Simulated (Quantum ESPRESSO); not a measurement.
# AlIn7As8 (In on 88 % of the Al sites, one arrangement): unfolded bands, part 3 of 5

How much of the parent's band structure survives the second element in AlIn7As8 (In on 88 % of the Al sites, one arrangement)? Spin–orbit coupling is left out of the bands unless a step names it.

Quantum ESPRESSO 7.5; DFT, LDA, plane waves, ultrasoft GBRV pseudopotentials, scalar-relativistic.

So far. Step 3 (Self-consistent run): The run ends at a pressure of -1.31 GPa, with forces up to 0.024 eV/Å.

The structure was built from a prototype and need not be the compound's stable phase.

### 4. Projected DOS and spectra

projwfc.x splits the states by atom and shell, which the spectra need, since each shell has its own cross section.

projwfc.in reads:

```
&projwfc
  prefix = 'pes'
  outdir = './tmp'
  filpdos = 'pes'
  ngauss = 0
  degauss = 0.00735
  DeltaE = 0.05
  Emin = -23.89
  Emax = 18.11
/
```

On the command line:

```console
$ OMP_NUM_THREADS=1 mpirun -n 8 projwfc.x -in projwfc.in > projwfc.out
```

Log:

```text
[banner, memory and clock lines left out]
Program PROJWFC v.7.5 starts

          URL

     ./tmp/pes.save/

     IMPORTANT: XC functional enforced from input :
     Exchange-correlation= PZ
                           (   1   1   0   0   0   0   0)
     Any further DFT definition will be discarded
     Please, verify this is what you really want

     Gaussian broadening (read from input): ngauss,degauss=   0    0.007350

     Calling projwave ....
     one sub-group per band group will be used

     linear algebra parallelized on   4 procs

  Problem Sizes
  natomwfc =           99
  nx       =           50
  nbnd     =           89
  nkstot   =            8
  npwx     =         1580
  nkb      =          279

     Atomic states used for projection
     (read from pseudopotential files):

     state #   1: atom   1 (In ), wfc  1 (l=2 m= 1)
     state #   2: atom   1 (In ), wfc  1 (l=2 m= 2)
     state #   3: atom   1 (In ), wfc  1 (l=2 m= 3)
     state #   4: atom   1 (In ), wfc  1 (l=2 m= 4)
     state #   5: atom   1 (In ), wfc  1 (l=2 m= 5)
     state #   6: atom   1 (In ), wfc  2 (l=0 m= 1)
     state #   7: atom   1 (In ), wfc  3 (l=1 m= 1)
     state #   8: atom   1 (In ), wfc  3 (l=1 m= 2)
     state #   9: atom   1 (In ), wfc  3 (l=1 m= 3)
     state #  10: atom   2 (In ), wfc  1 (l=2 m= 1)
     state #  11: atom   2 (In ), wfc  1 (l=2 m= 2)
     state #  12: atom   2 (In ), wfc  1 (l=2 m= 3)
     state #  13: atom   2 (In ), wfc  1 (l=2 m= 4)
     state #  14: atom   2 (In ), wfc  1 (l=2 m= 5)
     state #  15: atom   2 (In ), wfc  2 (l=0 m= 1)
     state #  16: atom   2 (In ), wfc  3 (l=1 m= 1)
[...]
state #  56: atom   7 (In ), wfc  1 (l=2 m= 2)
     state #  57: atom   7 (In ), wfc  1 (l=2 m= 3)
     state #  58: atom   7 (In ), wfc  1 (l=2 m= 4)
     state #  59: atom   7 (In ), wfc  1 (l=2 m= 5)
     state #  60: atom   7 (In ), wfc  2 (l=0 m= 1)
     state #  61: atom   7 (In ), wfc  3 (l=1 m= 1)
     state #  62: atom   7 (In ), wfc  3 (l=1 m= 2)
     state #  63: atom   7 (In ), wfc  3 (l=1 m= 3)
     state #  64: atom   8 (Al ), wfc  1 (l=0 m= 1)
     state #  65: atom   8 (Al ), wfc  2 (l=1 m= 1)
     state #  66: atom   8 (Al ), wfc  2 (l=1 m= 2)
     state #  67: atom   8 (Al ), wfc  2 (l=1 m= 3)
     state #  68: atom   9 (As ), wfc  1 (l=0 m= 1)
     state #  69: atom   9 (As ), wfc  2 (l=1 m= 1)
     state #  70: atom   9 (As ), wfc  2 (l=1 m= 2)
     state #  71: atom   9 (As ), wfc  2 (l=1 m= 3)
     state #  72: atom  10 (As ), wfc  1 (l=0 m= 1)
     state #  73: atom  10 (As ), wfc  2 (l=1 m= 1)
     state #  74: atom  10 (As ), wfc  2 (l=1 m= 2)
     state #  75: atom  10 (As ), wfc  2 (l=1 m= 3)
     state #  76: atom  11 (As ), wfc  1 (l=0 m= 1)
     state #  77: atom  11 (As ), wfc  2 (l=1 m= 1)
     state #  78: atom  11 (As ), wfc  2 (l=1 m= 2)
     state #  79: atom  11 (As ), wfc  2 (l=1 m= 3)
     state #  80: atom  12 (As ), wfc  1 (l=0 m= 1)
     state #  81: atom  12 (As ), wfc  2 (l=1 m= 1)
     state #  82: atom  12 (As ), wfc  2 (l=1 m= 2)
     state #  83: atom  12 (As ), wfc  2 (l=1 m= 3)
[...]
state #  92: atom  15 (As ), wfc  1 (l=0 m= 1)
     state #  93: atom  15 (As ), wfc  2 (l=1 m= 1)
     state #  94: atom  15 (As ), wfc  2 (l=1 m= 2)
     state #  95: atom  15 (As ), wfc  2 (l=1 m= 3)
     state #  96: atom  16 (As ), wfc  1 (l=0 m= 1)
     state #  97: atom  16 (As ), wfc  2 (l=1 m= 1)
     state #  98: atom  16 (As ), wfc  2 (l=1 m= 2)
     state #  99: atom  16 (As ), wfc  2 (l=1 m= 3)

 k =   0.0000000000  0.0000000000  0.0000000000
==== e(   1) =    -8.35006 eV ====
     psi = 0.061*[#   2]+0.061*[#   3]+0.061*[#   5]+0.046*[#  11]+0.046*[#  12]
          +0.046*[#  21]+0.046*[#  23]+0.046*[#  29]+0.046*[#  32]+0.046*[#  38]
          +0.046*[#  41]+0.046*[#  48]+0.046*[#  50]+0.046*[#  56]+0.046*[#  57]
          +0.032*[#  14]+0.032*[#  20]+0.032*[#  30]+0.032*[#  39]+0.032*[#  47]
          +0.032*[#  59]+0.014*[#  68]+0.014*[#  72]+0.014*[#  76]+0.014*[#  84]
          +0.001*[#  80]+0.001*[#  88]+0.001*[#  92]+0.001*[#  96]
    |psi|^2 = 0.999
==== e(   2) =    -8.35006 eV ====
     psi = 0.061*[#   2]+0.061*[#   3]+0.061*[#   5]+0.046*[#  11]+0.046*[#  12]
          +0.046*[#  21]+0.046*[#  23]+0.046*[#  29]+0.046*[#  32]+0.046*[#  38]
          +0.046*[#  41]+0.046*[#  48]+0.046*[#  50]+0.046*[#  56]+0.046*[#  57]
          +0.032*[#  14]+0.032*[#  20]+0.032*[#  30]+0.032*[#  39]+0.032*[#  47]
          +0.032*[#  59]+0.014*[#  68]+0.014*[#  72]+0.014*[#  76]+0.014*[#  84]
          +0.001*[#  80]+0.001*[#  88]+0.001*[#  92]+0.001*[#  96]
    |psi|^2 = 0.999
==== e(   3) =    -8.35006 eV ====
     psi = 0.061*[#   2]+0.061*[#   3]+0.061*[#   5]+0.046*[#  11]+0.046*[#  12]
          +0.046*[#  21]+0.046*[#  23]+0.046*[#  29]+0.046*[#  32]+0.046*[#  38]
          +0.046*[#  41]+0.046*[#  48]+0.046*[#  50]+0.046*[#  56]+0.046*[#  57]
          +0.032*[#  14]+0.032*[#  20]+0.032*[#  30]+0.032*[#  39]+0.032*[#  47]
          +0.032*[#  59]+0.014*[#  68]+0.014*[#  72]+0.014*[#  76]+0.014*[#  84]
          +0.001*[#  80]+0.001*[#  88]+0.001*[#  92]+0.001*[#  96]
    |psi|^2 = 0.999
==== e(   4) =    -8.30761 eV ====
     psi = 0.155*[#  14]+0.155*[#  20]+0.155*[#  30]+0.155*[#  39]+0.155*[#  47]
          +0.155*[#  59]+0.007*[#  68]+0.007*[#  72]+0.007*[#  76]+0.007*[#  84]
          +0.007*[#  80]+0.007*[#  88]+0.007*[#  92]+0.007*[#  96]+0.002*[#  64]
          +0.002*[#   6]
    |psi|^2 = 0.999
==== e(   5) =    -8.24830 eV ====
     psi = 0.073*[#  11]+0.073*[#  12]+0.073*[#  21]+0.073*[#  23]+0.073*[#  29]
          +0.073*[#  32]+0.073*[#  38]+0.073*[#  41]+0.073*[#  48]+0.073*[#  50]
          +0.073*[#  56]+0.073*[#  57]+0.011*[#   2]+0.011*[#   3]+0.011*[#   5]
[...]
+0.001*[#  68]+0.001*[#  72]+0.001*[#  76]+0.001*[#  84]
    |psi|^2 = 0.999
==== e(   6) =    -8.24830 eV ====
     psi = 0.073*[#  11]+0.073*[#  12]+0.073*[#  21]+0.073*[#  23]+0.073*[#  29]
[...]
+0.001*[#  68]+0.001*[#  72]+0.001*[#  76]+0.001*[#  84]
    |psi|^2 = 0.999
==== e(   7) =    -8.24830 eV ====
     psi = 0.073*[#  11]+0.073*[#  12]+0.073*[#  21]+0.073*[#  23]+0.073*[#  29]
[...]
+0.001*[#  68]+0.001*[#  72]+0.001*[#  76]+0.001*[#  84]
    |psi|^2 = 0.999
==== e(   8) =    -8.15662 eV ====
     psi = 0.065*[#  14]+0.065*[#  20]+0.065*[#  30]+0.065*[#  39]+0.065*[#  47]
[...]
+0.001*[#  79]+0.001*[#  85]+0.001*[#  86]+0.001*[#  87]
    |psi|^2 = 1.000
==== e(   9) =    -8.15662 eV ====
     psi = 0.065*[#  14]+0.065*[#  20]+0.065*[#  30]+0.065*[#  39]+0.065*[#  47]
[...]
+0.156*[#  59]+0.023*[#   1]+0.023*[#   4]
    |psi|^2 = 1.000
==== e(  15) =    -8.12940 eV ====
     psi = 0.156*[#  14]+0.156*[#  20]+0.156*[#  30]+0.156*[#  39]+0.156*[#  47]
          +0.156*[#  59]+0.023*[#   1]+0.023*[#   4]
    |psi|^2 = 1.000
==== e(  16) =    -8.09450 eV ====
     psi = 0.145*[#   2]+0.145*[#   3]+0.145*[#   5]+0.052*[#  14]+0.052*[#  20]
[...]
+0.005*[#  57]
    |psi|^2 = 0.999
[...]
+0.005*[#  57]
[...]
+0.005*[#  57]
[...]
+0.001*[#  28]+0.001*[#  37]+0.001*[#  46]
[...]
+0.001*[#  28]+0.001*[#  37]+0.001*[#  46]
[...]
+0.001*[#  28]+0.001*[#  37]+0.001*[#  46]
[...]
+0.003*[#  57]
[...]
+0.003*[#  57]
[...]
+0.003*[#  57]
[...]
+0.023*[#   1]+0.023*[#   4]+0.019*[#  13]+0.019*[#  58]
[...]
+0.023*[#   1]+0.023*[#   4]+0.019*[#  13]+0.019*[#  58]
[...]
+0.010*[#  56]+0.010*[#  57]
[...]
+0.010*[#  56]+0.010*[#  57]
[...]
+0.010*[#  56]+0.010*[#  57]
[...]
+0.038*[#  60]
[...]
+0.003*[#   3]+0.003*[#   5]
[...]
+0.003*[#   3]+0.003*[#   5]
[...]
+0.003*[#   3]+0.003*[#   5]
[...]
+0.011*[#  47]+0.011*[#  59]
[...]
+0.003*[#  50]+0.003*[#  56]+0.003*[#  57]
[...]
+0.003*[#  50]+0.003*[#  56]+0.003*[#  57]
[...]
+0.003*[#  50]+0.003*[#  56]+0.003*[#  57]
[...]
+0.004*[#  97]+0.004*[#  98]+0.004*[#  99]
[...]
+0.001*[#  96]
[...]
+0.001*[#  96]
[...]
+0.001*[#  96]
[...]
+0.002*[#  96]
[...]
+0.024*[#  87]
[...]
+0.024*[#  87]
[...]
+0.024*[#  87]
[...]
+0.026*[#  99]
[...]
+0.009*[#  62]+0.009*[#  63]
[...]
+0.009*[#  62]+0.009*[#  63]
[...]
+0.009*[#  62]+0.009*[#  63]
[...]
+0.001*[#  54]+0.001*[#  61]
[...]
+0.001*[#  54]+0.001*[#  61]
[...]
+0.001*[#  54]+0.001*[#  61]
[...]
+0.001*[#  42]+0.001*[#  51]+0.001*[#  60]
[...]
+0.001*[#  42]+0.001*[#  51]+0.001*[#  60]
[...]
+0.001*[#  42]+0.001*[#  51]+0.001*[#  60]
[...]
+0.003*[#  85]+0.003*[#  86]+0.003*[#  87]
[...]
+0.003*[#  85]+0.003*[#  86]+0.003*[#  87]
[...]
+0.003*[#  85]+0.003*[#  86]+0.003*[#  87]
[...]
k =   0.1767766953  0.1767766953 -0.1767766953
[...]
+0.002*[#  80]+0.002*[#  88]+0.002*[#  92]+0.002*[#  96]
[...]
+0.002*[#  68]+0.002*[#  72]+0.002*[#  76]+0.002*[#  84]
[...]
+0.006*[#  57]
[...]
+0.007*[#  46]+0.002*[#  13]+0.002*[#  58]
[...]
+0.003*[#  30]+0.003*[#  39]+0.003*[#  47]+0.003*[#  59]
[...]
+0.002*[#  57]
[...]
+0.007*[#  56]+0.007*[#  57]+0.005*[#  10]+0.005*[#  55]
[...]
+0.007*[#  56]+0.007*[#  57]+0.005*[#  10]+0.005*[#  55]
[...]
+0.008*[#  56]+0.008*[#  57]
[...]
+0.002*[#   9]
[...]
+0.001*[#  60]
[...]
+0.004*[#   8]+0.004*[#   9]
[...]
+0.004*[#   8]+0.004*[#   9]
[...]
+0.003*[#  66]+0.003*[#  67]
[...]
+0.003*[#  66]+0.003*[#  67]
[...]
+0.002*[#  80]+0.002*[#  88]+0.002*[#  92]+0.002*[#  96]
[...]
+0.004*[#  52]+0.004*[#  53]+0.004*[#  62]+0.004*[#  63]
[...]
+0.001*[#  33]+0.001*[#  42]+0.001*[#  51]+0.001*[#  60]
[...]
+0.001*[#  33]+0.001*[#  42]+0.001*[#  51]+0.001*[#  60]
[...]
+0.026*[#  99]
[...]
+0.006*[#  26]+0.00
[... cut ...]
  73]+0.025*[#  74]+0.025*[#  75]+0.025*[#  77]+0.025*[#  78]
[...]
+0.001*[#  76]+0.001*[#  84]
[...]
+0.001*[#  68]+0.001*[#  72]+0.001*[#  76]+0.001*[#  84]
[...]
+0.002*[#  65]+0.002*[#  66]+0.002*[#  67]
[...]
+0.002*[#  65]+0.002*[#  66]+0.002*[#  67]
[...]
+0.021*[#  63]
[...]
+0.001*[#  59]
[...]
+0.010*[#  99]+0.006*[#   7]+0.006*[#   8]+0.006*[#   9]
[...]
+0.002*[#  44]+0.002*[#  54]+0.002*[#  61]
[...]
+0.001*[#  79]+0.001*[#  85]+0.001*[#  86]+0.001*[#  87]
[...]
+0.001*[#  65]+0.001*[#  66]+0.001*[#  67]
[...]
+0.001*[#  65]+0.001*[#  66]+0.001*[#  67]
[...]
+0.001*[#  95]+0.001*[#  97]+0.001*[#  98]+0.001*[#  99]
    |psi|^2 = 0.892
==== e(  75) =     8.90765 eV ====
     psi = 0.046*[#  15]+0.046*[#  24]+0.046*[#  33]+0.046*[#  42]+0.046*[#  51]
[...]
|psi|^2 = 0.879
==== e(  76) =    10.26869 eV ====
     psi = 0.070*[#  15]+0.070*[#  24]+0.070*[#  33]+0.070*[#  42]+0.070*[#  51]
[...]
+0.001*[#  61]
    |psi|^2 = 0.938
==== e(  77) =    10.28219 eV ====
     psi = 0.024*[#  65]+0.024*[#  66]+0.024*[#  67]+0.021*[#  16]+0.021*[#  27]
[...]
+0.011*[#   7]+0.011*[#   8]+0.011*[#   9]
    |psi|^2 = 0.736
==== e(  78) =    10.28219 eV ====
     psi = 0.024*[#  65]+0.024*[#  66]+0.024*[#  67]+0.021*[#  16]+0.021*[#  27]
[...]
+0.011*[#   7]+0.011*[#   8]+0.011*[#   9]
    |psi|^2 = 0.736
==== e(  79) =    10.50003 eV ====
     psi = 0.168*[#  64]+0.114*[#   6]+0.025*[#  15]+0.025*[#  24]+0.025*[#  33]
[...]
+0.002*[#  92]+0.002*[#  96]
    |psi|^2 = 0.913
==== e(  80) =    10.89323 eV ====
     psi = 0.072*[#  16]+0.072*[#  27]+0.072*[#  35]+0.072*[#  44]+0.072*[#  54]
[...]
+0.007*[#  97]+0.007*[#  98]+0.007*[#  99]
    |psi|^2 = 0.678
==== e(  81) =    10.91002 eV ====
     psi = 0.083*[#  65]+0.083*[#  66]+0.083*[#  67]+0.022*[#  80]+0.022*[#  88]
[...]
+0.005*[#  99]+0.003*[#  69]+0.003*[#  70]+0.003*[#  71]+0.003*[#  73]
          +0.003*[#  74]+0.003*[#  75]+0.003*[#  77]+0.003*[#  78]+0.003*[#  79]
          +0.003*[#  85]+0.003*[#  86]+0.003*[#  87]+0.003*[#  15]+0.003*[#  24]
          +0.003*[#  33]+0.003*[#  42]+0.003*[#  51]+0.003*[#  60]+0.002*[#   7]
          +0.002*[#   8]+0.002*[#   9]
    |psi|^2 = 0.828
==== e(  82) =    10.91003 eV ====
     psi = 0.083*[#  65]+0.083*[#  66]+0.083*[#  67]+0.022*[#  80]+0.022*[#  88]
          +0.022*[#  92]+0.022*[#  96]+0.019*[#  17]+0.019*[#  18]+0.019*[#  25]
          +0.019*[#  26]+0.019*[#  34]+0.019*[#  36]+0.019*[#  43]+0.019*[#  45]
          +0.019*[#  52]+0.019*[#  53]+0.019*[#  62]+0.019*[#  63]+0.016*[#  16]
          +0.016*[#  27]+0.016*[#  35]+0.016*[#  44]+0.016*[#  54]+0.016*[#  61]
          +0.011*[#  68]+0.011*[
```

It took 2.2 s on 8 MPI ranks of AMD EPYC 7B13 (Zen 3), shared host.

Numbers from this step:

| Item | Value |
| --- | --- |
| zero of energy | Fermi level |
| share of occupied states in no projected shell | 0.0017 of the occupied states in the window |
| DOS at the Fermi level | 0.7094 states/eV/cell |

The DOS has structure finer than the step of the table below, so its rows give means over 1 eV, whole bins alone (the curve runs from -14.7 to 4.37 eV). Peaks (eV: height): total -14.2: 226; As 4p -5.6: 11.3, -2.6: 11.4, -2.0: 11, -1.0: 10.4; As 4s -14.4: 3.20, -11.3: 3.18, -10.4: 10.6, -9.9: 10.7; In 5p -2.6: 5.50, -2.0: 4.91, 3.3: 4.96, 4.2: 7.27; In 5s -5.6: 9.83, 1.9: 3.57, 2.8: 4.27, 4.3: 2.05.

The DOS by E, zero at the Fermi level; means over each step; 7 of 8 lines; values in states/eV/cell:

| E (eV) | total | As 4p | As 4s | In 5p | In 5s | Al 3p | In 4d |
| --- | --- | --- | --- | --- | --- | --- | --- |
| -14 | 67.4 | 0.347 | 0.606 | 0.0688 | 0.0190 | 0.0154 | 66.4 |
| -13 | 0 | 0 | 0 | 0 | 0 | 0 | 0 |
| -12 | 0.747 | 0.0165 | 0.479 | 0.0284 | 0.167 | 0.0105 | 0.0111 |
| -11 | 5.91 | 0.197 | 3.76 | 0.588 | 0.772 | 0.206 | 0.237 |
| -10 | 9.35 | 0.133 | 6.40 | 1.44 | 0.440 | 0.302 | 0.540 |
| -9 | 0 | 0 | 0 | 0 | 0 | 0 | 0 |
| -8 | 0 | 0 | 0 | 0 | 0 | 0 | 0 |
| -7 | 0 | 0 | 0 | 0 | 0 | 0 | 0 |
| -6 | 6.52 | 3.09 | 0.130 | 0.291 | 2.71 | 0.0639 | 0.0153 |
| -5 | 6.02 | 2.84 | 0.411 | 0.405 | 1.93 | 0.0683 | 0.0359 |
| -4 | 1.94 | 0.918 | 0.238 | 0.161 | 0.486 | 0.0238 | 0.0189 |
| -3 | 10.1 | 5.98 | 0.247 | 2.80 | 0.464 | 0.474 | 0.0584 |
| -2 | 12.8 | 8.18 | 0.163 | 3.45 | 0.327 | 0.483 | 0.0811 |
| -1 | 9.20 | 6.62 | 0.0321 | 2.23 | 0.0678 | 0.116 | 0.0863 |
| 0 | 1.47 | 1.19 | 0.0108 | 0.221 | 0.0180 | 0.00505 | 0.0193 |
| 1 | 1.10 | 0.167 | 0.176 | 0.259 | 0.324 | 0.0705 | 0.00212 |
| 2 | 9.04 | 2.01 | 0.989 | 2.54 | 1.94 | 0.562 | 0.0237 |
| 3 | 10.4 | 2.75 | 0.749 | 2.96 | 1.98 | 0.444 | 0.0241 |

Sums over each group's atoms; a table of it gives point samples, which can step over narrow peaks. The DOS of the group by E, zero at the Fermi level; 7 of 12 lines; values in states/eV:

| E (eV) | As12: As 4p | As9: As 4p | In2: In 5p | In2: In 5s | As12: As 4s | As9: As 4s | Al8: Al 3p |
| --- | --- | --- | --- | --- | --- | --- | --- |
| -14.5 | 0.0537 | 0.0472 | 0.181 | 0.0367 | 0.564 | 1.41 | 0.0230 |
| -14.0 | 0.117 | 0.166 | 0.00787 | 0.00118 | 0.0116 | 0.00514 | 0.00328 |
| -13.5 | 0 | 0 | 0 | 0 | 0 | 0 | 0 |
| -13.0 | 0 | 0 | 0 | 0 | 0 | 0 | 0 |
| -12.5 | 0 | 0 | 0 | 0 | 0 | 0 | 0 |
| -12.0 | 0.00208 | 0.00243 | 0.00616 | 0.0711 | 0.109 | 0.115 | 0.00275 |
| -11.5 | 0.0487 | 0.0543 | 0.163 | 0.522 | 0.979 | 1.01 | 0.0692 |
| -11.0 | 0.102 | 0.114 | 0.476 | 0.679 | 1.94 | 1.65 | 0.189 |
| -10.5 | 0.152 | 0.173 | 1.47 | 1.03 | 5.24 | 3.77 | 0.552 |
| -10.0 | 0.0636 | 0.0573 | 1.77 | 0.313 | 3.47 | 5.39 | 0.334 |
| -9.5 | 3.0e-5 | 1.6e-5 | 0.00371 | 1.2e-4 | 0.00703 | 0.0107 | 6.8e-4 |
| -9.0 | 0 | 0 | 0 | 0 | 0 | 0 | 0 |
| -8.5 | 0 | 0 | 0 | 0 | 0 | 0 | 0 |
| -8.0 | 0 | 0 | 0 | 0 | 0 | 0 | 0 |
| -7.5 | 0 | 0 | 0 | 0 | 0 | 0 | 0 |
| -7.0 | 0 | 0 | 0 | 0 | 0 | 0 | 0 |
| -6.5 | 0 | 0 | 0 | 0 | 0 | 0 | 0 |
| -6.0 | 0.354 | 0.524 | 0.0491 | 0.657 | 0.0108 | 0.00657 | 0.0153 |
| -5.5 | 3.31 | 3.09 | 0.654 | 4.56 | 0.179 | 0.244 | 0.160 |
| -5.0 | 1.12 | 0.960 | 0.279 | 1.16 | 0.158 | 0.176 | 0.0667 |
| -4.5 | 0.461 | 0.450 | 0.113 | 0.496 | 0.133 | 0.0880 | 0.0302 |
| -4.0 | 0.378 | 0.232 | 0.0808 | 0.270 | 0.0871 | 0.0821 | 0.00632 |
| -3.5 | 0.738 | 0.355 | 0.260 | 0.250 | 0.0980 | 0.0930 | 0.0937 |
| -3.0 | 2.76 | 2.75 | 2.29 | 0.344 | 0.118 | 0.112 | 0.391 |
| -2.5 | 2.16 | 1.94 | 1.68 | 0.165 | 0.0341 | 0.0381 | 0.325 |
| -2.0 | 5.38 | 4.78 | 3.82 | 0.502 | 0.155 | 0.146 | 0.527 |
| -1.5 | 4.26 | 4.51 | 3.05 | 0.155 | 0.0455 | 0.0485 | 0.229 |
| -1.0 | 3.93 | 4.60 | 2.45 | 0.0794 | 0.0229 | 0.0197 | 0.132 |
| -0.5 | 1.38 | 2.22 | 0.739 | 0.00145 | 0.00103 | 4.4e-4 | 0.0269 |
| 0.0 | 0.453 | 0.612 | 0.137 | 0.0122 | 0.00578 | 0.00335 | 0.00283 |
| 0.5 | 1.4e-5 | 2.3e-5 | 2.2e-5 | 6.9e-5 | 2.0e-5 | 1.2e-5 | 1.8e-5 |
| 1.0 | 0.147 | 0.139 | 0.289 | 0.511 | 0.177 | 0.116 | 0.0949 |
| 1.5 | 0.203 | 0.0664 | 0.581 | 0.297 | 0.191 | 0.0594 | 0.229 |
| 2.0 | 1.51 | 1.38 | 2.83 | 2.64 | 0.752 | 0.692 | 0.803 |
| 2.5 | 1.23 | 0.904 | 2.44 | 1.53 | 0.446 | 0.368 | 0.613 |
| 3.0 | 1.51 | 1.71 | 2.58 | 1.75 | 0.294 | 0.540 | 0.385 |
| 3.5 | 0.0603 | 0.132 | 0.410 | 0.0746 | 0.0276 | 0.0251 | 0.0153 |
| 4.0 | 1.62 | 1.52 | 5.36 | 0.739 | 0.160 | 0.138 | 0.619 |

(Part 3 of 5 ends here.)

[Logs are printed without paths, hosts, clocks, repeated set-up lines and the standing remarks that a program may print on its own settings, such as how far it seeks lower states.]

[Hosts, paths, dates, database ids (printed as entryN), source tags and the programs' standing remarks are cut or masked in the printed files.]

[Maps of the electrostatic potential energy from the unnamed code leave out the sawtooth potential of an applied field or a dipole correction, so their vacuum need not be flat; work functions include it.]
